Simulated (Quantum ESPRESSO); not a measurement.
# Effective band structure of In3GaP4 (In on 75 % of the Ga sites, one arrangement), part 5 of 5

Aim: the bands of In3GaP4 (In on 75 % of the Ga sites, one arrangement) unfolded onto the small cell's zone, to see what the second element does to them. Spin–orbit coupling is left out of the bands unless a step names it.

Quantum ESPRESSO 7.5; DFT, LDA, plane waves, ultrasoft GBRV pseudopotentials, scalar-relativistic.

So far, gap on the k-mesh (eV): step 2 (relaxing the atoms) 0.441.

The structure was built from a prototype and need not be the compound's stable phase.

## (5) Unfolding onto the small cell (continued)

A(k,E), total over k along the path and E. Zero: valence-band maximum.

Ten even steps from '_' (0.0 eV⁻¹) to '@' (4.2 eV⁻¹), each cell a mean:
```
++++++**##**....__--::________________....____..--++----..__
____..__..++@@%%##++..________________::..________::++**####
____________..::==--..______________::______________..::----
____________________----::..________________..::::..________
____________________::--..::::____::__....::::....::..______
____....::::..____......--::::--------::::..________....____
::::................______..------::__________________......
__......____........____________________________________....
______________..::________________________________________--
__________--**##@@==________________________________::==**@@
__....==**==..--..==++__________________________::--..----..
****++::____::____::::++..__________________::::..__::....__
______________________::++::____________..::::____::__..____
__________....______::__..++++::::::----::______....__..____
__________..__________::____::++**==..________..::__::______
______________________..__________..--______::::__..________
________::______________..____________------..____..________
______::________________....____________________..__________
______..__________________..__________________....__________
____::______________________::______________::..____________
..::..________________________::::........::..______________
::____________________________......::::....________________
```
Columns: k along the path (Å⁻¹) from 0 to 3.58 (not evenly spaced); rows upwards: E (eV) from -6.48 to 4.78.

Peaks of A(k,E) at the labelled points: for each region the eleven nearest the zero at most, each over 6 % of that point's highest, and the highest may be left out; weight and spread sum the levels within three half widths or 0.3 eV, so near peaks share levels. Peaks of the spectral function:

| point | weight on | E (eV) | A (1/eV) | weight near the peak | rms spread of levels (eV) |
| --- | --- | --- | --- | --- | --- |
| L | total | -6.36 | 1.212 | 0.269 | 0 |
| L | total | -6 | 2.742 | 0.73 | 0.023 |
| L | total | -1.1 | 4.248 | 1.94 | 0.117 |
| L | total | -0.92 | 2.763 | 1.465 | 0.091 |
| L | total | -0.04 | 0.283 | 0.058 | 0.025 |
| L | total | 0.44 | 0.421 | 0.091 | 0 |
| L | total | 1.26 | 1.766 | 0.829 | 0.08 |
| L | total | 1.4 | 2.266 | 0.873 | 0.094 |
| L | total | 3.84 | 0.409 | 0.089 | 0.015 |
| L | total | 4.64 | 4.325 | 1.414 | 0.055 |
| Γ | total | -0.04 | 10.35 | 2.841 | 0.026 |
| Γ | total | 0.44 | 3.453 | 0.785 | 0 |
| Γ | total | 1.24 | 1.013 | 0.245 | 0.042 |
| Γ | total | 3.84 | 10.69 | 2.795 | 0.017 |
| X | total | -5.92 | 2.384 | 0.649 | 0.027 |
| X | total | -2.5 | 5.233 | 1.969 | 0.074 |
| X | total | 1.26 | 0.965 | 0.699 | 0.145 |
| X | total | 1.58 | 2.885 | 1.308 | 0.143 |
| X | total | 1.88 | 2.44 | 1.278 | 0.173 |
| X | total | 2.08 | 2.208 | 0.958 | 0.104 |
| U | total | -6.22 | 2.256 | 0.558 | 0 |
| U | total | -5.8 | 1.439 | 0.339 | 0 |
| U | total | -5.34 | 0.402 | 0.084 | 0 |
| U | total | -3.56 | 3.885 | 0.972 | 0 |
| U | total | -2.1 | 3.542 | 0.965 | 0.082 |
| U | total | 2 | 2.663 | 0.659 | 0 |
| U | total | 2.34 | 1.386 | 0.313 | 0 |
| U | total | 3.96 | 0.461 | 0.164 | 0.12 |
| U | total | 4.32 | 3.32 | 0.911 | 0.041 |
| K | total | -6.22 | 2.256 | 0.558 | 0 |
| K | total | -5.8 | 1.439 | 0.339 | 0 |
| K | total | -5.34 | 0.402 | 0.084 | 0 |
| K | total | -3.56 | 3.885 | 0.972 | 0 |
| K | total | -2.1 | 3.542 | 0.965 | 0.082 |
| K | total | 2 | 2.663 | 0.659 | 0 |
| K | total | 2.34 | 1.386 | 0.313 | 0 |
| K | total | 3.96 | 0.461 | 0.164 | 0.12 |
| K | total | 4.32 | 3.32 | 0.911 | 0.041 |

Edge weights, by row:

| state (among the solved points) | E (eV) | k1 | k2 | k3 | weight |
| --- | --- | --- | --- | --- | --- |
| valence top | 0 | 0 | 0 | 0 | 0.968 |
| valence top | 0 | 0.5 | 0.5 | 0.5 | 0.013 |
| valence top | 0 | 0.5 | 0 | 0 | 0.013 |
| conduction bottom | 0.441 | 0 | 0 | 0 | 0.785 |
| conduction bottom | 0.441 | 0.5 | 0.5 | 0.5 | 0.091 |
| conduction bottom | 0.441 | 0.5 | 0 | 0 | 0.091 |
| conduction bottom | 0.441 | 0 | 0.5 | 0.5 | 0.032 |

States with weight above 0.08 nearest the zero at L of the zone, within the window kept, -6.5 to 4.8 eV (levels that the program groups as degenerate share a row):

| E (eV) | weight, total |
| --- | --- |
| -1.23 | 0.47 |
| -1.12 | 0.48 |
| -1.06 | 0.49 |
| -0.91 | 0.50 |
| 0.44 | 0.09 |
| 1.24 | 0.34 |
| 1.41 | 0.49 |
| 4.54 | 0.46 |
| 4.65 | 0.50 |
| 4.67 | 0.46 |

States with weight above 0.08 nearest the zero at Γ of the zone, within the window kept, -6.5 to 4.8 eV (levels that the program groups as degenerate share a row):

| E (eV) | weight, total |
| --- | --- |
| -0.06 | 0.92 |
| -0.04 | 0.96 |
| 0.00 | 0.97 |
| 0.44 | 0.79 |
| 1.24 | 0.23 |
| 3.82 | 0.91 |
| 3.84 | 0.92 |
| 3.86 | 0.96 |
| 4.67 | 0.08 |

States with weight above 0.08 nearest the zero at X of the zone, within the window kept, -6.5 to 4.8 eV (levels that the program groups as degenerate share a row):

| E (eV) | weight, total |
| --- | --- |
| -5.92 | 0.50 |
| -2.59 | 0.49 |
| -2.51 | 0.49 |
| -2.48 | 0.49 |
| -2.39 | 0.50 |
| 1.26 | 0.17 |
| 1.55 | 0.50 |
| 1.64 | 0.32 |
| 1.88 | 0.49 |
| 2.08 | 0.47 |

States with weight above 0.08 nearest the zero at U of the zone, within the window kept, -6.5 to 4.8 eV (levels that the program groups as degenerate share a row):

| E (eV) | weight, total |
| --- | --- |
| -6.21 | 0.56 |
| -5.79 | 0.34 |
| -5.34 | 0.08 |
| -3.56 | 0.97 |
| -2.10 | 0.88 |
| 1.99 | 0.66 |
| 2.34 | 0.31 |
| 4.20 | 0.10 |
| 4.33 | 0.81 |

## (6) Results

* least gap of the main run, on its meshes and path: 0.44 eV
* valence top among the solved points: 0.00 eV, weight 0.97 at (0.00, 0.00, 0.00) of the small cell's zone
* conduction bottom among the solved points: 0.44 eV, weight 0.79 at (0.00, 0.00, 0.00) of the small cell's zone
* weight of the stored levels near the edges (6 eV each way at most) held by levels of under half a state: 31 %, in 11.1 levels a point

In In3GaP4 (In on 75 % of the Ga sites, one arrangement), 51 % of the unfolded weight of the stored levels near the edges (6 eV each way at most) lies in levels of weight 0.8 or more, which follow one band of the small cell, and 31 % in levels under 0.5; close or degenerate levels can share a band's weight without a visible splitting, and the cell has a gap of 0.44 eV. At 21.2 eV the valence spectrum has its highest listed peaks within 10.8 eV at 1.1 eV (P 3p), 2.0 eV (P 3p), 2.8 eV (P 3p) and 5.7 eV (P 3p). At 1486.7 eV the valence spectrum has its highest listed peaks within 13 eV at 2.0 eV (mixed, P 3p leading), 5.7 eV (mixed, In 5s leading) and 9.6 eV (P 3s), and the deeper In 4d line at 14.1 eV is higher still (without the spin–orbit splitting that a measurement shows). The shell named is the one with most of the intensity, cross sections included, not always the one with most states there. Semilocal functionals put filled localised shells such as In 4d too near the top of the filled states. The spectra rest on a 4×4×4 mesh, so closely spaced maxima can be ripples of the mesh. Spin–orbit coupling is left out, which matters for the heavy atoms here. Semilocal Kohn–Sham gaps are too small. Point labels of the unfolded spectra are those of the small cell's ideal zone; band tables of other cells use their own zones, and a strained cell shifts the points a little. One cell of 16 atoms and one direction of each star were sampled; over many such cells the split levels would merge into broadened bands.

Wall times in the study that this comes from, which may hold more runs than are used here (LDA, In3GaP4, 16 atoms, cutoff 544.2 eV), all on 8 MPI ranks of Arm Neoverse V2, shared host:

| program | run | k-mesh | wall time |
| --- | --- | --- | --- |
| Quantum ESPRESSO's pw.x | relaxation of atoms | 4×4×4 | 8.6 min |
| Quantum ESPRESSO's pw.x | SCF | 4×4×4 | 2.7 min |
| Quantum ESPRESSO's projwfc.x | projections | 4×4×4 | 3.2 s |
| Quantum ESPRESSO's pw.x | bands at fixed density | – | 4.3 min |

Each time is that of one step. Some steps read the files of earlier runs, which need not all be listed here.

[Logs are printed without paths, hosts, clocks, repeated set-up lines and the standing remarks that a program may print on its own settings, such as how far it seeks lower states.]

[Hosts, paths, dates, database ids (printed as entryN), source tags and the programs' standing remarks are cut or masked in the printed files.]

[Maps of the electrostatic potential energy from the unnamed code leave out the sawtooth potential of an applied field or a dipole correction, so their vacuum need not be flat; work functions include it.]
